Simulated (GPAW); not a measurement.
**HfS2 (2H monolayer): G0W0 with GPAW, start to end**

The cell holds 3 atoms: 1 Hf and 2 S. Cell: a = 3.542 Å, b = 3.542 Å, c = 14.600 Å, α = 90.0°, β = 90.0°, γ = 120.0°. Vacuum lies along c.

- method: DFT, PBE, plane waves, PAW (and 1 further level or step)
- program: GPAW 26.7.0
- settings of one run: cutoff 550 eV, GPAW PAW setups 1.2.1 data release, 9×9×1 k-mesh
- cost: 4 runs, 8.7 min in all on 8 MPI ranks of Arm Neoverse V1, shared host (the runs of this entry)
- notes: Values taken over the cell’s volume include its vacuum. The start is a generated structure, not a measured one. Limits: no spin-orbit coupling. Bands and cutoff are finite, so the gap is not at the basis limit. The miss can reach some tenths of an eV and take either sign; the mesh is an error of its own.
- PBE gap: 1.10 eV, indirect
- G0W0 gap on the mesh: 2.49 eV
- GW settings: 12×12×1 mesh, 119 bands, screening to 48 eV, full frequency, Hilbert transform
- known limits: not at the basis limit; no spin-orbit coupling

G0W0 moves the gap on the mesh from 1.10 eV to 2.49 eV (+1.39 eV), with Z of 0.74 and 0.76 at the edges. Only 3 of the mesh's irreducible points were corrected, so a valley elsewhere could overtake.

[Runs of the session that timed out or met a known fault of the program may be left out.]

[Hosts, paths, dates, database ids (printed as entryN), source tags and the programs' standing remarks are cut or masked in the printed files.]
